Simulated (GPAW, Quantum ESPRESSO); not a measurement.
# TiPd (Pm-3m): the Ti K absorption edge

Aim: the Ti K edge of TiPd (Pm-3m) by two routes, a Lanczos recursion (XSpectra) and a sum over empty bands (GPAW), to see which features are robust.

Method: core-hole supercells, plane-wave PAW LDA (first program; GPAW 26.7.0 follows as the second), in Quantum ESPRESSO 7.5.

## 1. The structure

The structure is cubic, space group Pm-3m (No. 221). The conventional cell has a = 3.180 Å, b = 3.180 Å, c = 3.180 Å, α = 90.00°, β = 90.00°, γ = 90.00°. Nearest to Pd lie 8 Ti at 2.75 Å. Nearest to Ti lie 8 Pd at 2.75 Å. Farther neighbours are not listed.

## 2. The field without a hole (Quantum ESPRESSO)

A plain self-consistent run shows whether there is a gap, which decides the set-up of the core-hole run.

The PAW data sets are made with ld1.x, with reconstruction data.

Input file scf.in:

```
&control
   calculation='scf', prefix='x', pseudo_dir='../pp', outdir='tmp', tprnfor=.true.
/
&system
   ibrav=0, nat=2, ntyp=2, nbnd=11
   ecutwfc=40, ecutrho=500
   occupations='smearing', smearing='mv', degauss=0.015
/
&electrons
   conv_thr=2.0e-08, electron_maxstep=120
   mixing_beta=0.5
/
ATOMIC_SPECIES
Pd 1.0 Pd.lda-n-kjpaw.UPF
Ti3 1.0 Ti.lda-nx-kjpaw.UPF
CELL_PARAMETERS angstrom
  3.18000000 0.00000000 0.00000000
  0.00000000 3.18000000 0.00000000
  0.00000000 0.00000000 3.18000000
ATOMIC_POSITIONS crystal
Pd   0.00000000 0.00000000 0.00000000
Ti3  0.50000000 0.50000000 0.50000000
K_POINTS automatic
8 8 8 0 0 0
```

Run with:

```bash
OMP_NUM_THREADS=1 mpirun --oversubscribe --bind-to none -np 4 pw.x -nk 4 -in scf.in > scf.out
```

The log of the run:

```text
     [... banner and references ...]
using ibrav=0 with symmetry is DISCOURAGED, use correct ibrav instead

     G-vector sticks info
     --------------------

     Using Slab Decomposition

     bravais-lattice index     =            0
     lattice parameter (alat)  =       6.0093  a.u.
     unit-cell volume          =     217.0091 (a.u.)^3
     number of atoms/cell      =            2
     number of atomic types    =            2
     number of electrons       =        14.00
     number of Kohn-Sham states=           11
     kinetic-energy cutoff     =      40.0000  Ry
     charge density cutoff     =     500.0000  Ry
     scf convergence threshold =      2.0E-08
     mixing beta               =       0.5000
     number of iterations used =            8  plain     mixing
     Exchange-correlation= SLA  PZ   NOGX NOGC
                           (   1   1   0   0   0   0   0)

     celldm(1)=   6.009329  celldm(2)=   0.000000  celldm(3)=   0.000000
     celldm(4)=   0.000000  celldm(5)=   0.000000  celldm(6)=   0.000000

     crystal axes: (cart. coord. in units of alat)
               a(1) = (   1.000000   0.000000   0.000000 )
               a(2) = (   0.000000   1.000000   0.000000 )
               a(3) = (   0.000000   0.000000   1.000000 )

     reciprocal axes: (cart. coord. in units 2 pi/alat)
               b(1) = (  1.000000  0.000000  0.000000 )
               b(2) = (  0.000000  1.000000  0.000000 )
               b(3) = (  0.000000  0.000000  1.000000 )

     PseudoPot. #1 for Pd:     Pseudo is Projector augmented-wave + core cor, Zval = 10.0

     PseudoPot. #2 for Ti:     Pseudo is Projector augmented-wave + core cor, Zval =  4.0

     atomic species   valence    mass     pseudopotential
     Pd               10.00     1.00000     Pd( 1.00)
     Ti3               4.00     1.00000     Ti( 1.00)

     48 Sym. Ops., with inversion, found

   Cartesian axes

     site n.     atom                  positions (alat units)
         1        Pd     tau(   1) = (   0.0000000   0.0000000   0.0000000  )
         2        Ti3    tau(   2) = (   0.5000000   0.5000000   0.5000000  )

     number of k points=    35  Marzari-Vanderbilt smearing, width (Ry)=  0.0150
                       cart. coord. in units 2pi/alat
        k(    1) = (   0.0000000   0.0000000   0.0000000), wk =   0.0039062
        k(    2) = (   0.0000000   0.0000000   0.1250000), wk =   0.0234375
        k(    3) = (   0.0000000   0.0000000   0.2500000), wk =   0.0234375
        k(    4) = (   0.0000000   0.0000000   0.3750000), wk =   0.0234375
        k(    5) = (   0.0000000   0.0000000  -0.5000000), wk =   0.0117188
[...]
k(   33) = (   0.3750000   0.3750000  -0.5000000), wk =   0.0468750
        k(   34) = (   0.3750000  -0.5000000  -0.5000000), wk =   0.0234375
        k(   35) = (  -0.5000000  -0.5000000  -0.5000000), wk =   0.0039062

     Dense  grid:    40843 G-vectors     FFT dimensions: (  45,  45,  45)

     Smooth grid:     7441 G-vectors     FFT dimensions: (  25,  25,  25)

     Initial potential from superposition of free atoms

     starting charge      13.9984, renormalised to      14.0000
     Starting wfcs are   18 randomized atomic wfcs
     Checking if some PAW data can be deallocated...

     per-process dynamical memory:    57.5 Mb

     Self-consistent Calculation

     iteration #  1     ecut=    40.00 Ry     beta= 0.50
     Davidson diagonalization with overlap
     ethr =  1.00E-02,  avg # of iterations =  1.9

     total energy              =    -405.38650469 Ry
     estimated scf accuracy    <       0.19279590 Ry

     iteration #  2     ecut=    40.00 Ry     beta= 0.50
     Davidson diagonalization with overlap
     ethr =  1.38E-03,  avg # of iterations =  3.4

     total energy              =    -405.41763032 Ry
     estimated scf accuracy    <       0.61314247 Ry

     iteration #  3     ecut=    40.00 Ry     beta= 0.50
[...]
total energy              =    -405.48506320 Ry
[...]
iteration # 11     ecut=    40.00 Ry     beta= 0.50
     Davidson diagonalization with overlap
     ethr =  1.12E-08,  avg # of iterations =  3.9

     total energy              =    -405.48506212 Ry
     estimated scf accuracy    <       0.00000414 Ry

     iteration # 12     ecut=    40.00 Ry     beta= 0.50
     Davidson diagonalization with overlap
     ethr =  1.12E-08,  avg # of iterations =  3.4

     total energy              =    -405.48506293 Ry
     estimated scf accuracy    <       0.00000035 Ry

     iteration # 13     ecut=    40.00 Ry     beta= 0.50
     Davidson diagonalization with overlap
     ethr =  2.47E-09,  avg # of iterations =  1.6

     End of self-consistent calculation

          k = 0.0000 0.0000 0.0000 (   925 PWs)   bands (ev):

     3.9565   6.1830   6.1830   8.2622   8.2622   8.2622  11.6936  11.6936
    13.3608  13.3608  13.3608

          k = 0.0000 0.0000 0.1250 (   924 PWs)   bands (ev):

     4.2338   6.2874   6.3420   8.2167   8.2167   8.3154  11.5333  11.7491
    13.0153  13.0153  13.2798

          k = 0.0000 0.0000 0.2500 (   932 PWs)   bands (ev):

     5.0003   6.5674   6.7638   8.1102   8.1102   8.4507  11.1172  11.7853
    12.3477  12.3477  13.0774

          k = 0.0000 0.0000 0.3750 (   916 PWs)   bands (ev):

     5.9635   6.9069   7.3436   8.0096   8.0096   8.5982  10.6418  11.3279
    11.8144  11.8144  12.8634

          k = 0.0000 0.0000-0.5000 (   916 PWs)   bands (ev):

     6.4188   7.0748   7.8009   7.9695   7.9695   8.6633  10.4176  10.6958
    11.6185  11.6185  12.7707

          k = 0.0000 0.1250 0.1250 (   933 PWs)   bands (ev):

[...]
k = 0.0000 0.1250-0.5000 (   922 PWs)   bands (ev):

[...]
k = 0.0000 0.2500-0.5000 (   928 PWs)   bands (ev):

[...]
k = 0.0000 0.3750-0.5000 (   920 PWs)   bands (ev):

[...]
k = 0.0000-0.5000-0.5000 (   952 PWs)   bands (ev):

[...]
k = 0.1250 0.1250-0.5000 (   922 PWs)   bands (ev):

[...]
k = 0.1250 0.2500-0.5000 (   930 PWs)   bands (ev):

[...]
k = 0.1250 0.3750-0.5000 (   930 PWs)   bands (ev):

[...]
k = 0.1250-0.5000-0.5000 (   936 PWs)   bands (ev):

[...]
k = 0.2500 0.2500 0.3750 (   935 PWs)   bands (ev):

[...]
k = 0.2500 0.2500-0.5000 (   936 PWs)   bands (ev):

[...]
k = 0.2500 0.3750 0.3750 (   933 PWs)   bands (ev):

[...]
k = 0.2500 0.3750-0.5000 (   938 PWs)   bands (ev):

[...]
k = 0.2500-0.5000-0.5000 (   944 PWs)   bands (ev):

[...]
k = 0.3750 0.3750 0.3750 (   943 PWs)   bands (ev):

[...]
k = 0.3750 0.3750-0.5000 (   934 PWs)   bands (ev):

     6.7513   6.9874   7.0419   8.4095   8.6175   9.8548   9.9327  10.5883
    13.0955  13.3766  16.7741

          k = 0.3750-0.5000-0.5000 (   932 PWs)   bands (ev):

     6.7818   6.9761   6.9761   8.4201   9.3884   9.7645   9.7645  10.1799
    13.2527  13.5254  17.7293

          k =-0.5000-0.5000-0.5000 (   912 PWs)   bands (ev):

     6.9189   6.9189   6.9189   9.3954   9.3954   9.5767   9.5767   9.5767
    13.5340  13.5340  17.9388

     the Fermi energy is    11.2476 ev

!    total energy              =    -405.48506296 Ry
     total all-electron energy =    -11786.691365 Ry
     estimated scf accuracy    <       0.00000001 Ry
     smearing contrib. (-TS)   =      -0.00099466 Ry
     internal energy E=F+TS    =    -405.48406830 Ry

     The total energy is F=E-TS. E is the sum of the following terms:
     one-electron contribution =       6.18103090 Ry
     hartree contribution      =      12.40206978 Ry
     xc contribution           =     -41.36279611 Ry
     ewald contribution        =     -65.44514042 Ry
     one-center paw contrib.   =    -317.25923245 Ry

     convergence has been achieved in  13 iterations

     Forces acting on atoms (cartesian axes, Ry/au):

     atom    1 type  1   force =     0.00000000    0.00000000    0.00000000
     atom    2 type  2   force =     0.00000000    0.00000000    0.00000000

     Total force =     0.000000     Total SCF correction =     0.000000

     XML data file, charge density, pseudopotentials, collected wavefunctions

=------------------------------------------------------------------------------=
   JOB DONE.
=------------------------------------------------------------------------------=
```

It took 4.5 s on 4 MPI ranks of Arm Neoverse V1, shared host; peak memory 0.09 GiB.

Absorbing atoms carry a label of their own (element plus a letter or digit), as the spectrum program needs them as separate species.

The mesh shows no gap, so the system is treated as a metal and the core electron is put at the Fermi level (neutral cell).

## 3. Spectrum without a core hole, Ti atom 2 (Quantum ESPRESSO)

This cheap baseline ignores the attraction of the hole: it shows the absorber's empty states as they are in the ground state.

The absorber has 8 Pd at 2.75 Å and 6 Ti at 3.18 Å (cube and octahedron, as in bcc, site symmetry m-3m).

Input file xspectra.in:

```
&input_xspectra
   calculation='xanes_dipole', edge='K'
   prefix='x', outdir='tmp', xiabs=2, xe0=11.2476
   xonly_plot=.false., x_save_file='xanes.sav'
   xniter=3000, xcheck_conv=20, xerror=0.005
   xcoordcrys=.false., xepsilon(1)=1, xepsilon(2)=0, xepsilon(3)=0
/
&plot
   xnepoint=413, xemin=-10, xemax=45, terminator=.true., cut_occ_states=.true.
   xgamma=0.4
/
&pseudos
   filecore='../Ti.wfc'
/
&cut_occ
   cut_desmooth=0.1, cut_stepl=0.05, cut_stepu=0.05, cut_ierror=1e-5
/
7 7 7 0 0 0
```

Run with:

```bash
OMP_NUM_THREADS=1 mpirun --oversubscribe --bind-to none -np 4 xspectra.x -nk 4 -in xspectra.in > xspectra.out
```

The log of the run:

```text
     [... banner and references ...]
Reading input_file

     calculation: xanes_dipole

     xepsilon  [cartesian coordinates]:   1.000000   0.000000   0.000000

     xonly_plot: FALSE
        => complete calculation: Lanczos + spectrum plot

     filecore (core-wavefunction file): ../Ti.wfc

     main plot parameters:
        cut_occ_states: TRUE
        gamma_mode:  constant
        -> using xgamma [eV]:  0.40
        xemin [eV]: -10.00
        xemax [eV]:  45.00
        xnepoint:  413
        xe0 [eV]:  11.247600 (energy zero read in input file)

[...]
Results of STEP 1 successfully written in x_save_file
     x_save_file name:
     ->  xanes.sav
     x_save_file version:  2

     ... End STEP 1 ...

     ... Begin STEP 2 ...

     The spectrum is calculated using the following parameters:
        xe0 [eV]:   11.2476
        the occupied states are elimintate from the spectrum
        xemin [eV]: -10.00
        xemax [eV]:  45.00
        xnepoint:  413
        constant broadening parameter [eV]:    0.400
        Core level energy [eV]:  -4966.
         (from electron binding energy of neutral atoms in X-ray data booklet)

     Cross-section successfully written in xanes.dat

     ... End STEP 2 ...

                                END JOB XSpectra
```

The job ended after 8.5 s (4 MPI ranks; peak memory 0.08 GiB; 34 s of CPU time).

The Ti K spectrum, Ti atom 2, no core hole (energy from the energy zero of the input (xe0, at the border of filled and empty states); intensity scaled to a mean of 1 over the first 20 eV; the points at xe0, where the cut of filled states can leave a spike, are interpolated):

```
E (eV)  intensity
  -2.0       0.04
  -1.5       0.05
  -1.0       0.07
  -0.5       0.12
   0.0       0.31
   0.5       0.50
   1.0       0.39
   1.5       0.27
   2.0       0.27
   2.5       0.32
   3.0       0.43
   3.5       0.53
   4.0       0.49
   4.5       0.61
   5.0       0.65
   5.5       0.63
   6.0       0.38
   6.5       0.40
   7.0       0.60
   7.5       0.74
   8.0       0.71
   8.5       0.98
   9.0       1.11
   9.5       1.04
  10.0       0.92
  10.5       1.19
  11.0       1.38
  11.5       1.31
  12.0       1.03
  12.5       1.05
  13.0       1.39
  13.5       1.67
  14.0       1.43
  14.5       1.25
  15.0       1.29
  15.5       1.30
  16.0       1.73
  16.5       1.85
  17.0       2.63
  17.5       2.01
  18.0       1.21
  18.5       1.14
  19.0       1.42
  19.5       1.22
  20.0       0.86
  20.5       0.73
  21.0       0.72
  21.5       0.98
  22.0       1.17
  22.5       1.53
  23.0       1.19
  23.5       1.35
  24.0       1.11
  24.5       1.04
  25.0       1.23
  25.5       1.35
  26.0       1.13
  26.5       0.95
  27.0       0.71
  27.5       0.84
  28.0       0.86
  28.5       0.84
  29.0       1.01
  29.5       1.25
  30.0       1.31
  30.5       1.03
  31.0       1.03
  31.5       1.19
  32.0       1.38
```

Main maxima below 30 eV (height): 0.5 eV (0.51), 5.4 eV (0.68), 11.0 eV (1.38), 13.4 eV (1.67), 17.1 eV (2.78), 19.0 eV (1.42), 22.4 eV (1.54) and 23.5 eV (1.35). A K edge sees empty p states. The weak features of the first eV are p character mixed into the empty d bands; the main 4p edge lies above them.

## 4. Another broadening

The final state's lifetime shortens with energy, so measured features broaden above the edge; the saved Lanczos coefficients are redrawn with a width that grows.

Input file xspectra_plot.in:

```
&input_xspectra
   calculation='xanes_dipole', edge='K'
   prefix='x', outdir='tmp', xiabs=2, xe0=11.2476
   xonly_plot=.true., x_save_file='xanes.sav'
   xniter=3000, xcheck_conv=20, xerror=0.005
   xcoordcrys=.false., xepsilon(1)=1, xepsilon(2)=0, xepsilon(3)=0
/
&plot
   xnepoint=413, xemin=-10, xemax=45, terminator=.true., cut_occ_states=.true.
   gamma_mode='variable', gamma_energy(1)=4, gamma_energy(2)=25, gamma_value(1)=0.47, gamma_value(2)=4
/
&pseudos
   filecore='../Ti.wfc'
/
&cut_occ
   cut_desmooth=0.1, cut_stepl=0.05, cut_stepu=0.05, cut_ierror=1e-5
/
7 7 7 0 0 0
```

Run with:

```bash
OMP_NUM_THREADS=1 xspectra.x -in xspectra_plot.in > xspectra_plot.out
```

The log of the run:

```text
     [... banner and references ...]
Reading input_file
     -------------------------------------------------------------------------

     calculation: xanes_dipole

     xonly_plot: TRUE
        => only the spectrum plot

     main plot parameters:
        cut_occ_states: TRUE
        gamma_mode:  variable
        -> first, constant up to point ( 4.00, 0.47) [eV]
        -> then, linear up to point (25.00, 4.00) [eV]
        -> finally, constant up to xemax
        xemin [eV]: -10.00
        xemax [eV]:  45.00
        xnepoint:  413
[...]
xemin [eV]: -10.00
        xemax [eV]:  45.00
        xnepoint:  413
        energy-dependent broadening parameter:
         -> first, constant up to point ( 4.00, 0.47) [eV]
         -> then, linear up to point (25.00, 4.00) [eV]
         -> finally, constant up to xemax
        Core level energy [eV]:  -4966.
         (from electron binding energy of neutral atoms in X-ray data booklet)

     Cross-section successfully written in xanes.dat

     -------------------------------------------------------------------------
                                END JOB XSpectra
     -------------------------------------------------------------------------
[key lines of the parts left out:]
Fermi level [eV]:  11.5917
```

The job ended after 3 s (1 MPI rank; peak memory 0.05 GiB).

With a Lorentzian half width 0.47 eV up to 4 eV, rising linearly to 4 eV at 25 eV, the maxima are 0.5 eV (0.52), 5.1 eV (0.69) and 16.4 eV (1.50).

## 5. Reference energy of the supercell (Quantum ESPRESSO)

The photon energy needs a difference of total energies, so the cell and mesh of the coming hole run are first run without a hole.

Input file scf.in:

```
&control
   calculation='scf', prefix='x', pseudo_dir='../pp', outdir='tmp', tprnfor=.true.
/
&system
   ibrav=0, nat=8, ntyp=2, nbnd=34
   ecutwfc=40, ecutrho=500
   occupations='smearing', smearing='mv', degauss=0.015
/
&electrons
   conv_thr=8.0e-08, electron_maxstep=120
   mixing_beta=0.5
/
ATOMIC_SPECIES
Pd 1.0 Pd.lda-n-kjpaw.UPF
Ti 1.0 Ti.lda-nx-kjpaw.UPF
CELL_PARAMETERS angstrom
  3.18000000 3.18000000 3.18000000
  -3.18000000 3.18000000 -3.18000000
  -3.18000000 -3.18000000 3.18000000
ATOMIC_POSITIONS crystal
Pd   0.00000000 0.00000000 0.00000000
Pd   0.00000000 0.50000000 0.50000000
Pd   0.50000000 0.00000000 0.50000000
Pd   0.50000000 0.50000000 0.00000000
Ti   0.50000000 0.00000000 0.00000000
Ti   0.50000000 0.50000000 0.50000000
Ti   0.00000000 0.00000000 0.50000000
Ti   0.00000000 0.50000000 0.00000000
K_POINTS automatic
6 6 6 0 0 0
```

Run with:

```bash
OMP_NUM_THREADS=1 mpirun --oversubscribe --bind-to none -np 4 pw.x -nk 4 -in scf.in > scf.out
```

The log of the run:

```text
     [... banner and references ...]
[banner, memory and clock lines left out]
Found identity + (  0.0000 -0.5000 -0.5000) symmetry
     This is a supercell, fractional translations are disabled
     using ibrav=0 with symmetry is DISCOURAGED, use correct ibrav instead

     G-vector sticks info

     bravais-lattice index     =            0
     lattice parameter (alat)  =      10.4085  a.u.
     unit-cell volume          =     868.0364 (a.u.)^3
[...]
atom    1 type  1   force =    -0.00000000    0.00000000    0.00000000
     atom    2 type  1   force =    -0.00000000    0.00000000    0.00000000
     atom    3 type  1   force =    -0.00000000   -0.00000000    0.00000000
[...]
atom    7 type  2   force =    -0.00000000   -0.00000000    0.00000000
     atom    8 type  2   force =    -0.00000000    0.00000000    0.00000000

     Total force =     0.000000     Total SCF correction =     0.000000

     XML data file, charge density, pseudopotentials, collected wavefunctions
[key lines of the parts left out:]
!    total energy              =   -1621.94536098 Ry
the Fermi energy is    11.2548 ev
convergence has been achieved in  17 iterations
```

Run time: 43 s. Hardware: 4 MPI ranks; peak memory 0.25 GiB; 2.9 min of CPU time.

Reference energy: -641464.492 eV with the cores included.

(Continued in part 2 of 4.)

[Banner, clock and machine lines of the logs are left out without a mark of their own.]

[Logs are printed without paths, hosts, clocks, repeated set-up lines and the standing remarks that a program may print on its own settings, such as how far it seeks lower states.]

[Hosts, paths, dates, database ids (printed as entryN), source tags and the programs' standing remarks are cut or masked in the printed files.]

[Lists of maxima count a maximum above −3 eV only where it reaches 4 % of the highest in the window and stands out from its surroundings by 2 % of it (1.5 % where it reaches 55 %); shoulders and weaker maxima are passed over, and of the rest the first, up to two pre-edge ones and the few strongest are named.]
